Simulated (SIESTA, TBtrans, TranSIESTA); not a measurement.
# Green-function transport: CO in line between two Fe chains, part 2 of 3

Aim: the magnetoresistance of CO in line between two Fe chains. The current runs along the third cell vector; the first and last atoms are layers of the leads.

SIESTA 5.4.2, TranSIESTA 5.4.2 and TBtrans 5.4.2; PBE, numerical atomic orbitals (DZP), PseudoDojo norm-conserving files converted to PSML; Green functions with half-infinite leads (the session's first sound run).

So far. Step 2 (The electrode): SIESTA lists orbital radii in bohr. The longest on the lead's atoms, 6.58 bohr, is 3.48 Å, so two such orbitals overlap up to 6.96 Å; the nearest atoms of layers two apart are 11.30 Å apart. The projectors of the pseudopotentials let the Hamiltonian reach a little farther than the overlap. Step 3 (Self-consistent junction, 0 V, case parallel): The open region is not held to a fixed charge; it ends 0.019 electron under neutrality, which is small.

## 4. T(E) at 0 V, case parallel

This step: PBE, numerical atomic orbitals (DZP), PseudoDojo norm-conserving files converted to PSML; open system by non-equilibrium Green functions (TBtrans 5.4.2).

With the Hamiltonian fixed, the transmission follows on an energy grid along the real axis; no further self-consistency is needed.

Contents of TBT.fdf:

```
TS.Voltage 0 eV
%block TBT.k
  1 0 0 0.0
  0 1 0 0.0
  0 0 1 0.0
%endblock TBT.k
%block TBT.Contour.line
  from -2.0125 eV to 2.0125 eV
  delta 0.025 eV
  method mid-rule
%endblock TBT.Contour.line
TBT.T.Bulk true
TBT.DOS.Gf true
TBT.T.Eig 3
TBT.Elecs.Eta 0.0001 eV
TBT.DOS.A true
TBT.Current.Orb true
%include DEV.fdf
```

Run with:

```console
> OMP_NUM_THREADS=1 mpirun -n 2 tbtrans TBT.fdf > parallel.tbt0.out
```

Output:

```text
[set-up: chosen lines alone; mixer, timer, moment and ruler lines and repeats of a warning are left out throughout]
                           *  WELCOME TO TBtrans  *
reinit: Reading from file TBT.fdf
reinit: System Label: DEV
tbt: Number of transport k-points = 1
tbt: Electronic temperature (reference)             =  300.0000 K
tbt: No applied bias
tbt:           >> Electrodes <<
tbt: >> Left
tbt:   Chemical shift                               =    0.000000 eV
tbt:   Electronic temperature                       =  300.000000 K
tbt:   Electrode self-energy imaginary Eta          =  0.1000E-03 eV
tbt: >> Right
tbt:   Chemical shift                               =    0.000000 eV
tbt:   Electronic temperature                       =  300.000000 K
tbt:   Electrode self-energy imaginary Eta          =  0.1000E-03 eV
ts:              >> TBtrans contour <<
 Left principal cell is perfect!
 Right principal cell is perfect!
Region (6): [A]-device
  [ 5 -- 10 ]
  [ 1 -- 4 ]
  [ 5 -- 7 ]
  [ 11 -- 14 ]
  [ 9 -- 10 ]
Region (3): [TRI] device region
tbt: [memory] sum of electrode and sparse: 1.016 MB
tbt: Estimated file size of DEV.TBT_UP.nc: 4.783 MB
[...]
Currents (ensure entire Fermi function window):
Left -> Right, V [V] / I [A]:  0.00000     V /  0.00000     A
Left -> Right, V [V] / P [W]:  0.00000     V /  0.00000     W
[...]
tbt: Estimated file size of DEV.TBT_DN.nc: 4.783 MB
[...]
Currents (ensure entire Fermi function window):
Left -> Right, V [V] / I [A]:  0.00000     V /  0.00000     A
Left -> Right, V [V] / P [W]:  0.00000     V /  0.00000     W
```

It took 15 s on 2 MPI ranks of Arm Neoverse N1, shared host; peak memory 0.18 GiB.

This step gave:

```yaml
transmission_of_spin_up: 0.03192
transmission_of_spin_down: 1.838
open_channels_spin_up: 0.9998
open_channels_spin_down: 3.998
conductance: 0.9346 G₀
thermopower: 0.1028 μV/K
```

Each spin. Table of transmission by energy, zero at the Fermi level:

| energy (eV) | up | down |
| --- | --- | --- |
| -2.000 | 1.74 | 0.00917 |
| -1.800 | 1.61 | 0.00914 |
| -1.600 | 1.37 | 0.00866 |
| -1.400 | 0.742 | 0.00755 |
| -1.200 | 0.0606 | 0.00544 |
| -1.000 | 0.0450 | 1.22 |
| -0.800 | 0.0389 | 1.58 |
| -0.600 | 0.0359 | 1.74 |
| -0.400 | 0.0341 | 1.81 |
| -0.200 | 0.0329 | 1.84 |
| -0.100 | 0.0324 | 1.84 |
| 0.000 | 0.0319 | 1.84 |
| 0.200 | 0.0310 | 1.83 |
| 0.400 | 0.0301 | 1.83 |
| 0.600 | 0.0290 | 1.83 |
| 0.800 | 0.0279 | 1.83 |
| 1.000 | 0.589 | 1.83 |
| 1.200 | 1.20 | 1.83 |
| 1.400 | 1.27 | 1.75 |
| 1.525 | 1.28 | 0.752 |
| 1.600 | 1.28 | 0.0342 |
| 1.800 | 1.26 | 1.68 |
| 2.000 | 1.23 | 1.74 |

Mulliken DOS an atom, spin up over height of the atomic layer and energy from the Fermi level.

Ten even steps from '0' (0.01 states/eV) to '9' (2.05 states/eV), each cell a mean:
```
111012
111012
111012
121012
121011
121011
000000
000000
000000
000000
000000
000000
000000
000000
000000
000000
000000
000000
630035
960059
660067
460075
```
Columns: height of the atomic layer (Å) from 10.2 to 19.2 (not evenly spaced); rows upwards: energy from the Fermi level (eV) from -2 to 2.

Mulliken DOS an atom, spin down over height of the atomic layer and energy from the Fermi level.

Ten even steps from '0' (0.00 states/eV) to '9' (5.73 states/eV), each cell a mean:
```
000000
100001
100001
210002
210002
110012
110011
910029
720037
220084
110011
110011
110021
220021
320022
210023
200013
100001
000000
000000
000000
000000
```
Columns: height of the atomic layer (Å) from 10.2 to 19.2 (not evenly spaced); rows upwards: energy from the Fermi level (eV) from -2 to 2.

Each spin. Open channels of the lead against energy, zero at the Fermi level:

| energy (eV) | up | down |
| --- | --- | --- |
| -2.000 | 4.00 | 1.000 |
| -1.900 | 4.00 | 1.000 |
| -1.800 | 4.00 | 1.000 |
| -1.700 | 4.00 | 1.000 |
| -1.600 | 4.00 | 1.000 |
| -1.500 | 4.00 | 1.000 |
| -1.400 | 3.00 | 1.000 |
| -1.300 | 1.000 | 1.000 |
| -1.200 | 1.000 | 1.000 |
| -1.100 | 1.000 | 3.00 |
| -1.000 | 1.000 | 3.00 |
| -0.900 | 1.000 | 3.00 |
| -0.800 | 1.000 | 3.99 |
| -0.700 | 1.000 | 4.00 |
| -0.600 | 1.000 | 4.00 |
| -0.500 | 1.000 | 4.00 |
| -0.400 | 1.000 | 4.00 |
| -0.300 | 1.000 | 4.00 |
| -0.200 | 1.000 | 4.00 |
| -0.100 | 1.000 | 4.00 |
| 0.000 | 1.000 | 4.00 |
| 0.100 | 1.000 | 4.00 |
| 0.200 | 1.000 | 5.98 |
| 0.300 | 1.000 | 5.99 |
| 0.400 | 1.000 | 5.99 |
| 0.500 | 1.000 | 5.99 |
| 0.600 | 1.000 | 5.99 |
| 0.700 | 1.000 | 4.00 |
| 0.800 | 1.000 | 4.00 |
| 0.900 | 1.000 | 4.00 |
| 1.000 | 3.00 | 4.00 |
| 1.100 | 3.00 | 4.00 |
| 1.200 | 3.00 | 4.00 |
| 1.300 | 3.00 | 4.00 |
| 1.400 | 3.00 | 4.00 |
| 1.500 | 3.00 | 4.00 |
| 1.600 | 3.00 | 2.00 |
| 1.700 | 3.00 | 4.00 |
| 1.800 | 3.00 | 3.00 |
| 1.900 | 3.00 | 3.00 |
| 2.000 | 3.00 | 3.00 |

The density of states has structure finer than the step of the table below, so its rows give means over 0.1 eV, whole bins alone (the curve runs from -2 to 2 eV). Peaks (eV: height): up -1.50: 6.83, 1.02: 2.15; down -0.80: 7.52, 0.23: 16.0, 0.65: 18.7.

Each spin; device region. Table of density of states by energy, zero at the Fermi level; means over each step; values in states/eV:

| energy (eV) | up | down |
| --- | --- | --- |
| -1.9 | 5.11 | 0.527 |
| -1.8 | 5.56 | 0.493 |
| -1.7 | 6.06 | 0.493 |
| -1.6 | 6.53 | 0.496 |
| -1.5 | 6.78 | 0.501 |
| -1.4 | 4.84 | 0.509 |
| -1.3 | 1.20 | 0.523 |
| -1.2 | 0.625 | 2.40 |
| -1.1 | 0.540 | 5.43 |
| -1.0 | 0.492 | 4.87 |
| -0.9 | 0.461 | 4.61 |
| -0.8 | 0.439 | 7.01 |
| -0.7 | 0.423 | 6.84 |
| -0.6 | 0.411 | 5.92 |
| -0.5 | 0.401 | 5.14 |
| -0.4 | 0.393 | 4.53 |
| -0.3 | 0.386 | 4.07 |
| -0.2 | 0.381 | 3.73 |
| -0.1 | 0.375 | 3.49 |
| 0.0 | 0.371 | 3.35 |
| 0.1 | 0.367 | 3.59 |
| 0.2 | 0.363 | 10.4 |
| 0.3 | 0.359 | 10.6 |
| 0.4 | 0.356 | 10.5 |
| 0.5 | 0.353 | 13.4 |
| 0.6 | 0.350 | 17.1 |
| 0.7 | 0.347 | 8.76 |
| 0.8 | 0.344 | 3.49 |
| 0.9 | 0.460 | 3.58 |
| 1.0 | 1.72 | 3.66 |
| 1.1 | 2.07 | 3.73 |
| 1.2 | 1.93 | 3.79 |
| 1.3 | 1.84 | 3.81 |
| 1.4 | 1.77 | 3.79 |
| 1.5 | 1.72 | 3.35 |
| 1.6 | 1.68 | 1.78 |
| 1.7 | 1.65 | 2.34 |
| 1.8 | 1.63 | 1.99 |
| 1.9 | 1.61 | 2.02 |

Eigenchannel transmission against energy, zero at the Fermi level:

| energy (eV) | channel 1 up | channel 2 up | channel 3 up | channel 1 down | channel 2 down | channel 3 down |
| --- | --- | --- | --- | --- | --- | --- |
| -2.000 | 0.797 | 0.797 | 0.142 | 0.00917 | 4.9e-12 | 4.9e-12 |
| -1.800 | 0.726 | 0.726 | 0.157 | 0.00914 | 5.3e-11 | 5.3e-11 |
| -1.600 | 0.596 | 0.596 | 0.173 | 0.00866 | 4.0e-11 | 4.0e-11 |
| -1.400 | 0.287 | 0.287 | 0.168 | 0.00755 | 3.1e-10 | 3.1e-10 |
| -1.200 | 0.0606 | 3.0e-9 | 3.0e-9 | 0.00544 | 1.5e-6 | 1.5e-6 |
| -1.000 | 0.0450 | 2.0e-10 | 2.0e-10 | 0.610 | 0.610 | 0.00185 |
| -0.800 | 0.0389 | 4.8e-11 | 4.8e-11 | 0.765 | 0.765 | 0.0328 |
| -0.600 | 0.0359 | 2.1e-11 | 2.1e-11 | 0.841 | 0.841 | 0.0476 |
| -0.400 | 0.0341 | 1.4e-11 | 1.4e-11 | 0.876 | 0.876 | 0.0547 |
| -0.200 | 0.0329 | 1.2e-11 | 1.2e-11 | 0.887 | 0.887 | 0.0574 |
| 0.000 | 0.0319 | 1.6e-11 | 1.6e-11 | 0.888 | 0.888 | 0.0581 |
| 0.200 | 0.0310 | 2.9e-11 | 2.9e-11 | 0.885 | 0.885 | 0.0577 |
| 0.400 | 0.0301 | 8.5e-11 | 8.5e-11 | 0.884 | 0.884 | 0.0566 |
| 0.600 | 0.0290 | 4.9e-10 | 4.9e-10 | 0.884 | 0.884 | 0.0549 |
| 0.800 | 0.0279 | 1.5e-8 | 1.5e-8 | 0.887 | 0.887 | 0.0525 |
| 1.000 | 0.281 | 0.281 | 0.0266 | 0.891 | 0.891 | 0.0495 |
| 1.200 | 0.589 | 0.589 | 0.0251 | 0.891 | 0.891 | 0.0456 |
| 1.400 | 0.626 | 0.626 | 0.0234 | 0.856 | 0.856 | 0.0406 |
| 1.600 | 0.629 | 0.629 | 0.0216 | 0.0338 | 3.2e-4 | 7.6e-6 |
| 1.800 | 0.622 | 0.622 | 0.0194 | 0.826 | 0.826 | 0.0293 |
| 2.000 | 0.609 | 0.609 | 0.0170 | 0.855 | 0.855 | 0.0281 |

The conductance is 0.935 G0. The largest eigenchannels at the Fermi level pass 0.89, 0.89, 0.058 and 0.032. By hand: With G0 = 2e²/h = 77.48 µS, G = 0.935 × 77.48 µS = 72.4 µS, a resistance of 13.8 kΩ. The shot noise follows from the channels: F = ΣT(1 − T)/ΣT = 0.285 / 1.87 = 0.15.

## 5. The second electrode, moments turned, case antiparallel

This step: PBE, numerical atomic orbitals (DZP), PseudoDojo norm-conserving files converted to PSML; periodic bulk run (SIESTA 5.4.2).

System of this step: principal layer of the right lead, moments turned. The cell holds 4 atoms: 4 Fe. Cell: a = 9.000 Å, b = 9.000 Å, c = 9.040 Å, α = 90.0°, β = 90.0°, γ = 90.0°. Vacuum lies along a and b. The structure's axis is c.

With opposed moments the two leads differ, so the upper one needs an electrode run of its own, started with the moments turned.

Contents of ELECR.fdf:

```
SystemLabel ELECR
NumberOfAtoms 4
NumberOfSpecies 3
%block ChemicalSpeciesLabel
  1 26 Fe
  2 6 C
  3 8 O
%endblock ChemicalSpeciesLabel
LatticeConstant 1.0 Ang
%block LatticeVectors
  9.000000 0.000000 0.000000
  0.000000 9.000000 0.000000
  0.000000 0.000000 9.040000
%endblock LatticeVectors
AtomicCoordinatesFormat Ang
%block AtomicCoordinatesAndAtomicSpecies
  4.500000 4.500000 1.130000 1
  4.500000 4.500000 3.390000 1
  4.500000 4.500000 5.650000 1
  4.500000 4.500000 7.910000 1
%endblock AtomicCoordinatesAndAtomicSpecies
%block DM.InitSpin
  1 -3.00
  2 -3.00
  3 -3.00
  4 -3.00
%endblock DM.InitSpin
XC.Functional GGA
XC.Authors PBE
PAO.BasisSize DZP
PAO.EnergyShift 0.01 Ry
PAO.SplitNorm 0.15
Mesh.Cutoff 300 Ry
ElectronicTemperature 300 K
Spin polarized
MaxSCFIterations 200
SCF.MustConverge true
SCF.DM.Tolerance 0.0001
SCF.H.Tolerance 0.001 eV
SCF.Mixer.Method Pulay
SCF.Mixer.Weight 0.05
SCF.Mixer.History 10
WriteMullikenPop 1
%block kgrid.MonkhorstPack
  1 0 0 0.0
  0 1 0 0.0
  0 0 34 0.0
%endblock kgrid.MonkhorstPack
Diag.ParallelOverK true
TS.HS.Save true
TS.DE.Save true
```

Run with:

```console
> OMP_NUM_THREADS=1 mpirun -n 2 siesta ELECR.fdf > antiparallel.lead2.out
```

Output:

```text
[set-up: chosen lines alone; mixer, timer, moment and ruler lines and repeats of a warning are left out throughout]
                           *  WELCOME TO SIESTA  *
reinit: Reading from file ELECR.fdf
reinit: System Label: ELECR
Semicore shell(s) with  8 electrons included in the valence for Fe
# WARNING: This information might be incomplete!
siesta: System type = chain
initatomlists: Number of atoms, orbitals, and projectors:      4    76    72
redata: Spin configuration                          = collinear
redata: Mesh Cutoff                                 =   300.0000 Ry
redata: Max. number of SCF Iter                     =      200
Total number of electrons:    64.000000
siesta: k-grid: Number of k-points = 18
Attempting to read DM from file... Failed...
InitMesh: MESH = 96 x 96 x 96 = 884736
InitMesh: Mesh cutoff (required, used) =   300.000   311.679 Ry
[...]
iscf     Eharris(eV)        E_KS(eV)     FreeEng(eV)     dDmax    Ef(eV) dHmax(eV)
   scf:    1   -13612.523398   -13616.305784   -13616.315843  0.720343 -1.815378  9.768020
   scf:    2   -13619.830004   -13618.146251   -13618.155286  0.062327 -2.024985  7.901069
   scf:    3   -13622.608933   -13621.326825   -13621.335151  0.212803 -2.861040  1.472170
   scf:    4   -13618.617360   -13620.463773   -13620.488527  0.132366 -3.441608  4.224205
   scf:    5   -13621.651218   -13621.496449   -13621.504880  0.157663 -2.702054  0.610461
   scf:    6   -13621.499489   -13621.497973   -13621.506482  0.001815 -2.698699  0.586705
   scf:    7   -13621.519752   -13621.513777   -13621.522493  0.028271 -2.833326  0.173825
   scf:    8   -13621.501623   -13621.508403   -13621.517233  0.008535 -2.869491  0.357656
   scf:    9   -13621.517960   -13621.515255   -13621.523896  0.012334 -2.802046  0.023244
   scf:   10   -13621.515258   -13621.515278   -13621.523911  0.001027 -2.794637  0.013887
   scf:   11   -13621.515259   -13621.515275   -13621.523918  0.000860 -2.798413  0.006354
mix: Pulay -- inversion failed, > SVD [rank/size] 5 / 9
   scf:   12   -13621.515281   -13621.515279   -13621.523920  0.000264 -2.797432  0.000304
   scf:   13   -13621.515279   -13621.515279   -13621.523920  0.000005 -2.797426  0.000185
SCF Convergence by DM+H criterion
max |DM_out - DM_in|         :     0.0000046729
max |H_out - H_in|      (eV) :     0.0001848525
SCF cycle converged after 13 iterations
[...]
siesta: E_KS(eV) =           -13621.5153
[...]
Max    0.000000    constrained
[...]
siesta: Final energy (eV):
siesta:  Band Struct. =   -2236.552110
siesta:       Kinetic =    6326.011151
siesta:       Hartree =   11192.382806
siesta:         Edftu =       0.000000
siesta:       Eso     =       0.000000
siesta:    Ext. field =       0.000000
siesta:         Exch. =   -1835.432545
siesta:         Corr. =     -98.585078
siesta:     Bulk bias =       0.000000
siesta:   Exch.-corr. =   -1934.017623
siesta:  Ion-electron =  -29007.725481
siesta:       Ion-ion =    -198.166131
siesta:       Ekinion =       0.000000
siesta: D3 dispersion =       0.000000
siesta:         Total =  -13621.515279
siesta:         Fermi =      -2.797426
[...]
WARNING: BASIS_ENTHALPY and BASIS_HARRIS_ENTHALPY files are deprecated. They will be removed in future releases.
[...]
Mulliken Atomic Populations:
Atom #   charge [q] valence [e]      Sz [e]  Species
     1     0.000000   16.000000   -3.389785  Fe
     2     0.000000   16.000000   -3.389785  Fe
     3    -0.000000   16.000000   -3.389785  Fe
     4    -0.000000   16.000000   -3.389785  Fe
-------------------------------------------
 Total     0.000000              -13.559139
[...]
Job completed
Job completed
```

It took 15 s on 2 MPI ranks; peak memory 0.5 GiB.

Numbers from this step:

- orbitals: 76

Mulliken moment by atom:

| atom | Mulliken moment (μB) |
| --- | --- |
| Fe1 | -3.39 |
| Fe2 | -3.39 |
| Fe3 | -3.39 |
| Fe4 | -3.39 |

[end of part 2 of 3]

[Logs are printed without paths, hosts, clocks, repeated set-up lines and the standing remarks that a program may print on its own settings, such as how far it seeks lower states.]

[Hosts, paths, dates, database ids (printed as entryN), source tags and the programs' standing remarks are cut or masked in the printed files.]

[The hand estimate by Mott's formula is printed only where it lies within 25 % of the full integral.]
